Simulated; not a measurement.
# A BP sheet with a substitutional Fe in every 8 sites: bands and core levels, part 3 of 3

Aim: core-level components, unfolded bands and work function of a BP sheet with a substitutional Fe in every 8 sites.

DFT, PBEsol, plane-wave PAW, default files, scalar-relativistic.

So far, work function, upper face (eV): step 3 (relaxation) 4.32; step 4 (bands, DOS and potential) 4.31. Also gap on the path (eV): step 2 (the plain sheet) 0.868.

In doubt: the core-hole state may not be the lowest (step 5), which bears on core levels.

**5. Core holes**

XPS shifts tell sites apart. Each chosen atom gets a core hole in a self-consistent pass of its own.

input.yaml reads:

```yaml
crystal:
  lattice:
    - [6.42, 0.0, 0.0]
    - [-3.21, 5.5598830923, 0.0]
    - [0.0, 0.0, 14.628295004]
  atoms:
    - { symbol: Fe_h, position: [0.1819681433, 0.3173450691, 0.5402762558], spin: 3.0 }
    - { symbol: B_h, position: [0.1633414868, 0.8329484008, 0.4728264955] }
    - { symbol: P_h, position: [0.8291541528, 0.6701937801, 0.473707969] }
    - { symbol: B_h, position: [0.6619853674, 0.8373933109, 0.4798853655] }
    - { symbol: P, position: [0.8319947336, 0.1715149469, 0.4917220759], spin: 0.3 }
    - { symbol: P, position: [0.3278746807, 0.6673283027, 0.4917174797], spin: 0.3 }
    - { symbol: B, position: [0.6663608808, 0.3360092511, 0.472780326] }
    - { symbol: P_h, position: [0.3339764256, 0.1652982834, 0.4554933008], spin: 0.3 }
magnetization:
  spin_polarized: true
kpoints:
  mp_grid: { grid: [12, 12, 1] }
scf:
  occupations: { method: fermi_dirac, width: 0.03 }
  n_extra_bands: 8
hamiltonian:
  xc: pbesol
  pseudopotentials: { kind: paw }
output:
  forces: true
  write_potential: true
  volumetric_format: []
  core_levels:
    shells: { Fe_h: "2p", P_h: "2p", B_h: "1s" }
    counted_from: fermi_level
efield:
  axis: 3
  dipole_correction: true
```

On the command line:

```bash
$ dft run input.yaml --threads 4 --pin off --max-ram 6144MiB --backend cpu --events-out ev --progress --plain --runs-dir out
```

Run time: 10 min. Hardware: 4 threads of Arm Neoverse V2, shared host; peak memory 2.3 GiB; 39 min of CPU time.

This step gave:

```
smearing term TS : 0.005533 eV
site moments     : 0.8881, -0.01349, 0.01880, -0.01752, -0.007617, -0.007614, -0.01348, 0.007259 μB
```

Levels are total-energy differences with one electron taken from the core. The electron goes to the Fermi level, so the difference is a binding energy from E_F. The hole's nearest image is 6.4 Å away.

| atom | region | shell | level (eV) | shift (eV) | potential at nucleus, shift (V) | j lines (eV) | doubts |
| --- | --- | --- | --- | --- | --- | --- | --- |
| Fe1 | centre | 2p | 707.54 | - | +0.00 | 715.67 / 703.48 | stability check not made |
| B2 | next shell | 1s | 186.02 | -0.02 | -0.04 | - | stability check not made |
| P3 | far | 2p | 128.88 | +0.52 | +0.17 | 129.46 / 128.59 | stability check not made |
| B4 | next shell | 1s | 186.05 | +0.00 | +0.00 | - | stability check not made |
| P8 | centre | 2p | 128.35 | +0.00 | +0.00 | 128.94 / 128.06 | stability check not made |

Levels of p, d and f shells are means over their two j lines, weighted by degeneracy; the splitting comes from the atom's own solve. Shifts count from the last listed atom of each element. A higher potential at the nucleus binds core electrons more tightly, so that column is a rough initial-state shift.

The B 1s lines of the listed atoms alone (other atoms of the cell aren't counted), as Gaussians 0.3 eV wide, no depth weighting. Table of intensity by B 1s level; read off at these points:

| B 1s level (eV) | intensity (%) |
| --- | --- |
| 185.40 | 4.5e-4 |
| 185.50 | 0.0158 |
| 185.60 | 0.305 |
| 185.70 | 3.21 |
| 185.80 | 18.4 |
| 185.90 | 57.0 |
| 186.00 | 96.2 |
| 186.04 | 100 |
| 186.10 | 88.2 |
| 186.20 | 44.0 |
| 186.30 | 11.9 |
| 186.40 | 1.76 |
| 186.50 | 0.140 |
| 186.60 | 0.00607 |

The P 2p lines of the listed atoms alone (other atoms of the cell aren't counted), as Gaussians 0.5 eV wide, no depth weighting. Intensity against P 2p level; read off at these points:

P 2p level (eV), intensity (%) and a bar:
```
   127.10          0 
   127.20          0 
   127.30          0 
   127.40          1 
   127.50          2 #
   127.60          8 ##
   127.70         19 ######
   127.80         39 ############
   127.90         63 ###################
   128.00         82 #########################
   128.10         89 ###########################
   128.20         85 #########################
   128.30         80 ########################
   128.40         83 #########################
   128.50         93 ############################
   128.60        100 ##############################
   128.62        100 ##############################
   128.70         97 #############################
   128.80         86 ##########################
   128.90         71 #####################
   129.00         57 #################
   129.10         46 ##############
   129.20         41 ############
   129.30         42 #############
   129.40         45 #############
   129.50         43 #############
   129.60         34 ##########
   129.70         22 #######
   129.80         12 ###
   129.90          5 #
   130.00          2 
   130.10          0 
   130.20          0 
   130.30          0 
   130.40          0
```

The cell carries a net spin moment of 1.08 μB and an absolute one of 1.49 μB.

**6. Constant-energy maps**

Analysers record intensity over the zone at fixed energy, so the same weights are taken on a square grid of wave vectors.

input.yaml reads:

```yaml
crystal:
  lattice:
    - [6.42, 0.0, 0.0]
    - [-3.21, 5.5598830923, 0.0]
    - [0.0, 0.0, 14.628295004]
  atoms:
    - { symbol: Fe, position: [0.1819681433, 0.3173450691, 0.5402762558], spin: 3.0 }
    - { symbol: B, position: [0.1633414868, 0.8329484008, 0.4728264955] }
    - { symbol: P, position: [0.8291541528, 0.6701937801, 0.473707969] }
    - { symbol: B, position: [0.6619853674, 0.8373933109, 0.4798853655] }
    - { symbol: P, position: [0.8319947336, 0.1715149469, 0.4917220759], spin: 0.3 }
    - { symbol: P, position: [0.3278746807, 0.6673283027, 0.4917174797], spin: 0.3 }
    - { symbol: B, position: [0.6663608808, 0.3360092511, 0.472780326] }
    - { symbol: P, position: [0.3339764256, 0.1652982834, 0.4554933008], spin: 0.3 }
magnetization:
  spin_polarized: true
kpoints:
  mp_grid: { grid: [12, 12, 1] }
scf:
  occupations: { method: fermi_dirac, width: 0.03 }
  n_extra_bands: 7
hamiltonian:
  xc: pbesol
  pseudopotentials: { kind: paw }
output:
  forces: true
  write_potential: true
  volumetric_format: []
  eigenstates:
    kpoints:
      - [-0.4315064, 0.4760322, 0.0]
      - [-0.2883558, 0.404457, 0.0]
      - [-0.1452052, 0.3328816, 0.0]
      - [-0.0020544, 0.2613064, 0.0]
      - [0.1410962, 0.189731, 0.0]
      - [0.2842468, 0.1181556, 0.0]
      # [... 213 more points ...]
      - [-0.1431506, 0.0715754, 0.0]
      - [0.0, 0.0, 0.0]
    e_range: [-3.0, 1.5]
    unfold: { supercell_matrix: [[2, 0, 0], [0, 2, 0], [0, 0, 1]] }
efield:
  axis: 3
  dipole_correction: true
```

It took 4.5 min on 4 threads; peak memory 3.6 GiB.

Numbers from this step:

```yaml
smearing_term_ts: 0.005532 eV
site_moments: 0.8881, -0.01350, 0.01880, -0.01753, -0.007610, -0.007607, -0.01349, 0.007265 μB
```

A(k, E = +0.00 eV), total over kx and ky. Zero: Fermi level; centre [0, 0, 0]; axes [1, 0, 0], [0, 1, 0].

Ten even steps from '_' (0.19 eV⁻¹) to '@' (3.71 eV⁻¹):
```
::______..__....__________::--..________..
..--......::::____________..--**..______..
..==..----@@++......--......++@@----..==::
..______..==--..____________::::..____::..
..__________--::__________....__..______::
______________..::________..____....______
______..______..==..::..==::____..--..____
______________..________::..________..____
--__________....__________::::______..__..
--++..______..______________..::____..::::
==@@----..==::______..______::==..----@@==
::::..____::..______________..______..++--
..__..______::::__________....__________--
____..________..::________..______________
____..--..____::==..::..==..______..______
______....____..________::..______________
::______..__....__________::--__________..
..::____..::::____________..--==..______..
::==..----@@++......--......++@@----..==..
..______..**--..____________::::......--..
..________..--::__________....__..______::
```
Columns: kx (Å⁻¹) from -1.40 to 1.40; rows upwards: ky (Å⁻¹) from -1.40 to 1.40.

A(k, E = -0.50 eV), total over kx and ky. Zero: Fermi level; centre [0, 0, 0]; axes [1, 0, 0], [0, 1, 0].

Ten even steps from '_' (0.62 eV⁻¹) to '@' (2.58 eV⁻¹):
```
++::::==__--%%++::__==--==****==**++__..==
--__..++::--++##%%--------::--__::++::--==
::..--++==__::..__::**::__..::__==++--__::
==--..++::__--::--==--::++@@**::..++..__--
==..__++##++**++::::==__..++##==__==----++
--::..**++==..::__..==..::==----==------..
..__--@@--__..::..--==--__::..__::**::__..
::==++**....--==--..==..__--..----------==
**++**++__..====..__------++++----==__==##
--__::++..--==--::..------::--__..++::--++
::__--++--..::..__..==..__..::..--++--__::
++--::++..__--::------..::--==--..++::__--
##==__==----++++------__..====..__++**++**
==----------..--__..==..--==--....**++==::
..__::**::__..::__--==--..::..__--@@--__..
..------==----==::..==..__::..==++**..::--
++----==__==##++..__==::::++**++##++__..==
--__..++..::**@@++::--==--::--__::++..--==
::__--++==__::..__::**::__..::__==++--..::
==--::++::__--::--------%%##++--::++..__--
==..__++**==****==--==__::++%%--__==::::++
```
Columns: kx (Å⁻¹) from -1.40 to 1.40; rows upwards: ky (Å⁻¹) from -1.40 to 1.40.

Levels are drawn here with a half width of 0.08 eV, so heights of A(k,E) don't compare between steps with other widths.

In the map at +0.00 eV the intensity peaks 1.32 Å⁻¹ from the map's centre (the map runs past the first zone), and 18 % of the points pass 30 % of that peak; the grid step of 0.14 Å⁻¹ is coarse against sharp contours.

**7. What came out**

```json
{"work function": "4.31 eV (other face 5.01 eV)", "Fe 3d centre of the filled part above −10 eV, from the plotted curve, centre": "-1.82 eV", "B core shifts among the listed atoms, from the last listed one": "-0.02 to +0.00 eV", "P core shifts among the listed atoms, from the last listed one": "+0.00 to +0.52 eV"}
```

**Reading.** The Fermi level of a BP sheet with a substitutional Fe in every 8 sites lies 4.31 eV (other face 5.01 eV) below the vacuum. Core shifts: B -0.02 to +0.00 eV; P +0.00 to +0.52 eV. Among the sites run, the most bound P 2p level is that of P3 (far), bonded to 3 B; the least bound, 0.52 eV shallower, that of P8 (centre), bonded to 2 B and 1 Fe. At 21.2 eV the valence spectrum has its highest listed peaks within 10.8 eV at 0.5 eV (Fe 3d), 1.9 eV (mixed, Fe 3d leading), 3.2 eV (B 2p), 7.5 eV (mixed, B 2p leading) and 10.7 eV (B 2p). At 1486.7 eV the valence spectrum has its highest listed peaks within 13 eV at 0.5 eV (Fe 3d), 1.8 eV (Fe 3d), 2.7 eV (Fe 3d), 10.8 eV (P 3s) and 12.8 eV (P 3s). The shell named is the one with most of the intensity, cross sections included, not always the one with most states there. In the main run, from 1486.7 eV towards hard X-rays the P 3s share grows by 31 points, as its cross section falls more slowly with photon energy than those of the shells it gains on. The state is magnetic, reached from one typed start; no other magnetic start was tried. Small or evenly spaced maxima in the DOS and spectra can be ripples of the k-mesh. At this density the changes form an ordered array, so the bands, the Fermi level and the work function aren't those of a dilute defect.

[Logs are printed without paths, hosts, clocks, repeated set-up lines and the standing remarks that a program may print on its own settings, such as how far it seeks lower states.]

[Hosts, paths, dates, database ids (printed as entryN), source tags and the programs' standing remarks are cut or masked in the printed files.]

[Maps of the electrostatic potential energy from the program leave out the sawtooth potential of an applied field or a dipole correction, so their vacuum need not be flat; work functions include it.]
